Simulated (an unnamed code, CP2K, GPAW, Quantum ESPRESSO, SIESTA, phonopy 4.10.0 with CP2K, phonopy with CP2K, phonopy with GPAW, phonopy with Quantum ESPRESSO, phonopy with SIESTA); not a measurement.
# MgTlBr3 (Pm-3m): zone-centre modes from displaced atoms, part 3 of 3

Aim: the zone-centre modes of MgTlBr3 (Pm-3m) from the forces on displaced atoms, in more than one program.

Quantum ESPRESSO 7.5; DFT LDA, plane waves, GBRV ultrasoft pseudopotentials (first level; the others are named where they enter).

So far, highest optical zone-centre mode (no LO-TO term) (cm⁻¹): step 5 (force constants by phonopy, Quantum ESPRESSO LDA (own cell)) 257; step 8 (force constants by phonopy, GPAW LDA (own cell)) 255; step 12 (force constants by phonopy, SIESTA LDA TZP (own cell)) 284.

The structure was built from a prototype and need not be the compound's stable phase.

### 14. Forces on displaced atoms, CP2K GFN1-xTB

Extended tight binding keeps a minimal basis and fitted matrix elements, to save cost against DFT; its parameters were fitted to molecules.

This step: GFN1-xTB tight binding, periodic (CP2K 2026.2).

forces.py reads:

```python
import os
import numpy as np
from ase.io import read, write
from ase.calculators.cp2k import CP2K
from glob import glob

INP = '''&FORCE_EVAL
 &DFT
  &QS
   METHOD xTB
   EPS_DEFAULT 1E-12
   &XTB
    GFN_TYPE 1
    DO_EWALD T
    CHECK_ATOMIC_CHARGES F
   &END
  &END
  &POISSON
   &EWALD
    EWALD_TYPE SPME
    ALPHA 1.0
    GMAX 75
   &END
  &END
  &KPOINTS
   SCHEME MONKHORST-PACK 4 4 4
   GAMMA_CENTERED T
  &END
  &SCF
   EPS_SCF 1E-6
   SCF_GUESS ATOMIC
   ADDED_MOS 10
   &DIAGONALIZATION
   &END
   &MIXING
    METHOD BROYDEN_MIXING
    ALPHA 0.2
    NBUFFER 10
   &END
   &SMEAR
    METHOD FERMI_DIRAC
    ELECTRONIC_TEMPERATURE 300
   &END
  &END
 &END
&END'''

def calculator(label):
    return CP2K(command='mpirun -n 4 cp2k.psmp -s', label=label, xc=None, basis_set=None, basis_set_file=None, potential_file=None,
                pseudo_potential=None, cutoff=None, max_scf=200, poisson_solver=None, stress_tensor=False, print_level='MEDIUM', inp=INP)

forces = []
for name in sorted(glob('POSCAR-*')):
    atoms = read(name, format='vasp')
    atoms.calc = calculator(name.replace('POSCAR', 'disp'))
    forces.append(atoms.get_forces())
    print(name, 'energy', round(atoms.get_potential_energy(), 6), 'eV  largest force', round(float(abs(forces[-1]).max()), 5), 'eV/A', flush=True)
    atoms.calc.close()
np.save('forces.npy', np.array(forces))
```

POSCAR reads:

```
Tl Mg Br
 1.0000000000000000
     5.1400722999999973    0.0000000000000000    0.0000000000000000
     0.0000000000000000    5.1400722999999973    0.0000000000000000
     0.0000000000000000    0.0000000000000000    5.1400722999999973
 Tl  Mg  Br 
   1   1   3
Direct
  0.0000000000000000  0.0000000000000000  0.0000000000000000
  0.5000000000000000  0.5000000000000000  0.5000000000000000
  0.5000000000000000  0.5000000000000000  0.0000000000000000
  0.5000000000000000  0.0000000000000000  0.5000000000000000
  0.0000000000000000  0.5000000000000000  0.5000000000000000
```

displace.py reads:

```python
import phonopy
from phonopy.interface.calculator import read_crystal_structure, write_supercells_with_displacements

cell, info = read_crystal_structure('POSCAR', interface_mode='vasp')
ph = phonopy.Phonopy(cell, supercell_matrix=[1, 1, 1], primitive_matrix='P')
ph.generate_displacements(distance=0.03)
write_supercells_with_displacements('vasp', ph.supercell, ph.supercells_with_displacements)
ph.save('phonopy_disp.yaml')
print(len(ph.supercells_with_displacements), 'displaced supercells of', len(ph.supercell), 'atoms')
```

Launch:

```console
$ python displace.py
$ python forces.py
```

Output:

```text
POSCAR-001 energy -377.228041 eV  largest force 0.04271 eV/A
POSCAR-002 energy -377.225157 eV  largest force 0.16633 eV/A
POSCAR-003 energy -377.225406 eV  largest force 0.18809 eV/A
```

Numbers from this step:

```
net force left over, by displaced cell : 0, 0, 0 eV/Å
```

The largest force components lie between 0.043 and 0.19 eV/Å.

### 15. From forces to phonons, CP2K GFN1-xTB

phonons.py reads:

```python
import numpy as np
import phonopy

ph = phonopy.load('phonopy_disp.yaml', produce_fc=False, is_nac=False)
f = np.load('forces.npy')
ph.forces = f - f.mean(axis=1, keepdims=True)
ph.produce_force_constants()
ph.symmetrize_force_constants()
ph.run_qpoints([[0, 0, 0]])
print('THz', np.round(ph.qpoints.frequencies[0], 3))
ph.set_irreps([0, 0, 0], degeneracy_tolerance=0.05)
ph.show_irreps()
```

Launch:

```console
$ python phonons.py
```

Output:

```text
THz [-1.979 -1.979 -1.979 -0.    -0.     0.     0.771  0.771  0.771  2.888
  2.888  2.888  8.517  8.517  8.517]

-------------------------------
  Irreducible representations
-------------------------------
q-point: [0. 0. 0.]
Point group: m-3m
Point group at q-point: m-3m

Original rotation matrices:

     1         2         3         4         5         6
 --------  --------  --------  --------  --------  --------
  1  0  0  -1  0  0   0 -1  0   0  1  0  -1  0  0   1  0  0
  0  1  0   0 -1  0   1  0  0  -1  0  0   0 -1  0   0  1  0
  0  0  1   0  0 -1   0  0  1   0  0 -1   0  0  1   0  0 -1

     7         8         9        10        11        12
 --------  --------  --------  --------  --------  --------
[...]
13        14        15        16        17        18
 --------  --------  --------  --------  --------  --------
[...]
37        38        39        40        41        42
[...]
43        44        45        46        47        48
[...]
Transformation matrix:

 1.000  0.000  0.000
 0.000  1.000  0.000
[...]
C2        sgd       C3        S6        C4        S4
[...]
C3        S6        C2        sgd       C3        S6
[...]
C4        S4        C3        S6        C4        S4
[...]
C3        S6        C2        sgd       C3        S6
 --------  --------  --------  --------  --------  --------
[...]
C2        sgd       C3        S6        C4        S4
 --------  --------  --------  --------  --------  --------
[...]
0  0 -1   0  0  1   0  0 -1   0  0  1   0  0 -1   0  0  1
  0 -1  0   0  1  0  -1  0  0   1  0  0   0  1  0   0 -1  0

Character table:

  1 (  -1.979): T1u
    ( 3,   0.0) ( 3, 180.0) ( 1,   0.0) ( 1, 180.0) ( 1, 180.0) ( 1,   0.0)
    ( 1,   0.0) ( 1, 180.0) ( 1, 180.0) ( 1,   0.0) ( 1, 180.0) ( 1,   0.0)
    ( 1, 180.0) ( 1,   0.0) ( 1, 180.0) ( 1,   0.0) ( 0,   0.0) ( 0,   0.0)
[...]
4 (  -0.000): T1u
[...]
7 (   0.771): T2u
[...]
10 (   2.888): T1u
[...]
13 (   8.517): T1u
[...]
( 0,   0.0) ( 0,   0.0) ( 1, 180.0) ( 1,   0.0) ( 0,   0.0) ( 0,   0.0)
    ( 1, 180.0) ( 1,   0.0) ( 0,   0.0) ( 0,   0.0) ( 1,   0.0) ( 1, 180.0)
```

Numbers from this step:

* highest optical zone-centre mode (no LO-TO term): 284.1 cm⁻¹
* lowest optical zone-centre mode: -66.03 cm⁻¹

No LO-TO term; unit eigenvectors of the mass-weighted matrix. The modes at Γ (shares of kinetic energy by element, %) (negative means imaginary):

| mode | frequency (cm⁻¹) | symmetry | Tl % | Mg % | Br % |
| --- | --- | --- | --- | --- | --- |
| 1 | -66.0 | T1u | 52 | 0 | 47 |
| 2 | -66.0 | T1u | 52 | 0 | 47 |
| 3 | -66.0 | T1u | 52 | 0 | 47 |
| 4 | 0.0 | T1u | 44 | 5 | 51 |
| 5 | 0.0 | T1u | 44 | 5 | 51 |
| 6 | 0.0 | T1u | 44 | 5 | 51 |
| 7 | 25.7 | T2u | 0 | 0 | 100 |
| 8 | 25.7 | T2u | 0 | 0 | 100 |
| 9 | 25.7 | T2u | 0 | 0 | 100 |
| 10 | 96.3 | T1u | 4 | 28 | 68 |
| 11 | 96.3 | T1u | 4 | 28 | 68 |
| 12 | 96.3 | T1u | 4 | 28 | 68 |
| 13 | 284.1 | T1u | 0 | 67 | 33 |
| 14 | 284.1 | T1u | 0 | 67 | 33 |
| 15 | 284.1 | T1u | 0 | 67 | 33 |

Displacements in mode 2 (-66.0 cm⁻¹), the largest set to 1:
```
Tl1  0.97 -0.54  0.43
Mg2 -0.19  0.10 -0.08
Br3 -1.00  0.56 -0.19
Br4 -1.00  0.24 -0.44
Br5 -0.42  0.56 -0.44
```

Displacements in mode 8 (25.7 cm⁻¹), the largest set to 1:
```
Tl1  0.00  0.00  0.00
Mg2  0.00  0.00  0.00
Br3  0.00  0.00  0.00
Br4  0.00  0.00  1.00
Br5  0.00  0.00 -1.00
```

The highest optical mode goes from 257 cm⁻¹ in the first level to 284 cm⁻¹ in the same cell, which was relaxed with LDA and not with GFN1-xTB.

### 16. The two compared: Quantum ESPRESSO LDA GBRV ultrasoft 45 (own cell) and CP2K GFN1-xTB

Worked out from the results:

```yaml
root_mean_square_difference: 27.19 cm⁻¹
largest_difference: 39.58 cm⁻¹
```

Optical modes, paired by symmetry label. Frequencies side by side, by row:

| q (reciprocal lattice) | mode | Quantum ESPRESSO LDA GBRV ultrasoft 45 (own cell) (cm⁻¹) | CP2K GFN1-xTB (cm⁻¹) |
| --- | --- | --- | --- |
| 0 0 0 | 1 | -26.45 | -66.03 |
| 0 0 0 | 2 | -26.45 | -66.03 |
| 0 0 0 | 3 | -26.45 | -66.03 |
| 0 0 0 | 7 | 43.22 | 25.71 |
| 0 0 0 | 8 | 43.22 | 25.71 |
| 0 0 0 | 9 | 43.22 | 25.71 |
| 0 0 0 | 10 | 77.64 | 96.34 |
| 0 0 0 | 11 | 77.64 | 96.34 |
| 0 0 0 | 12 | 77.64 | 96.34 |
| 0 0 0 | 13 | 257 | 284.1 |
| 0 0 0 | 14 | 257 | 284.1 |
| 0 0 0 | 15 | 257 | 284.1 |

The largest difference on the solved modes is 39.6 cm⁻¹, 15 % of the first level's highest frequency, on a mode that goes from 26i to 66i cm⁻¹.

### 17. All levels side by side

Results are set side by side.

Optical modes at the zone centre, no LO-TO term. Levels:

| level | volume (Å³/atom) | highest (cm⁻¹) | median (cm⁻¹) | lowest optical (cm⁻¹) | imaginary modes |
| --- | --- | --- | --- | --- | --- |
| Quantum ESPRESSO LDA GBRV ultrasoft 45 (own cell) | 27.16 | 257 | 60.4 | -26.4 | 3 |
| GPAW LDA 650 (own cell) | 27.24 | 254.8 | 60 | -28.1 | 3 |
| SIESTA LDA TZP (own cell) | 26.83 | 284.3 | 43.5 | -18.3 | 3 |
| CP2K GFN1-xTB | 27.16 | 284.1 | 61 | -66 | 3 |

The highest mode spans 254.8 to 284.3 cm⁻¹ over the rows.

### 18. Summary of results

```json
{
 "space group after relaxation": "Pm-3m",
 "highest and lowest optical mode, Quantum ESPRESSO LDA GBRV ultrasoft 45 (own cell)": "257 and -26 cm⁻¹",
 "highest and lowest optical mode, GPAW LDA 650 (own cell)": "255 and -28 cm⁻¹",
 "highest and lowest optical mode, SIESTA LDA TZP (own cell)": "284 and -18 cm⁻¹",
 "highest and lowest optical mode, CP2K GFN1-xTB": "284 and -66 cm⁻¹",
 "highest optical zone-centre mode (no LO-TO term) (first level)": "257 cm⁻¹"
}
```

With Quantum ESPRESSO LDA the optical modes of MgTlBr3 at the zone centre run from 26i to 257 cm⁻¹, so the structure is a saddle point at this level. Without the LO-TO term the highest polar mode is the transverse one. In the first level's cell, CP2K GFN1-xTB misses Quantum ESPRESSO LDA GBRV ultrasoft 45 by 11 % of its highest frequency (root mean square). Each in its own relaxed cell, GPAW LDA 650 misses Quantum ESPRESSO LDA GBRV ultrasoft 45 by 0.55 %, and SIESTA LDA TZP, the farthest, misses it by 7.4 % of its highest frequency (root mean square). Of the further levels GPAW LDA 650 (own cell) and SIESTA LDA TZP (own cell) stand closest, 7.7 % apart by the same measure. Imaginary modes count as negative numbers here; near zero a small change of the force constants moves a frequency far, so these shares overstate differences in soft modes and another measure could rank the levels otherwise. Where modes are paired by rank, a crossing of modes can hide larger changes than these shares show. Every level has imaginary modes at the zone centre, so this structure is a saddle point. No LO-TO term was added to the displaced-cell results, so polar modes near Γ lack their splitting. Fitted and semiempirical models are trusted only near the systems that they were fitted to. These are harmonic frequencies at zero temperature: anharmonic shifts and linewidths and thermal expansion are left out. Spin-orbit coupling is left out, which can matter for the heavy elements here. The unnamed code's run uses PAW files made for PBE under another functional. The structure is a hypothetical one, built on a prototype.

[Host names and launcher messages were left out of these logs when they were recorded.]

[Logs are printed without paths, hosts, clocks, repeated set-up lines and the standing remarks that a program may print on its own settings, such as how far it seeks lower states.]

[Hosts, paths, dates, database ids (printed as entryN), source tags and the programs' standing remarks are cut or masked in the printed files.]
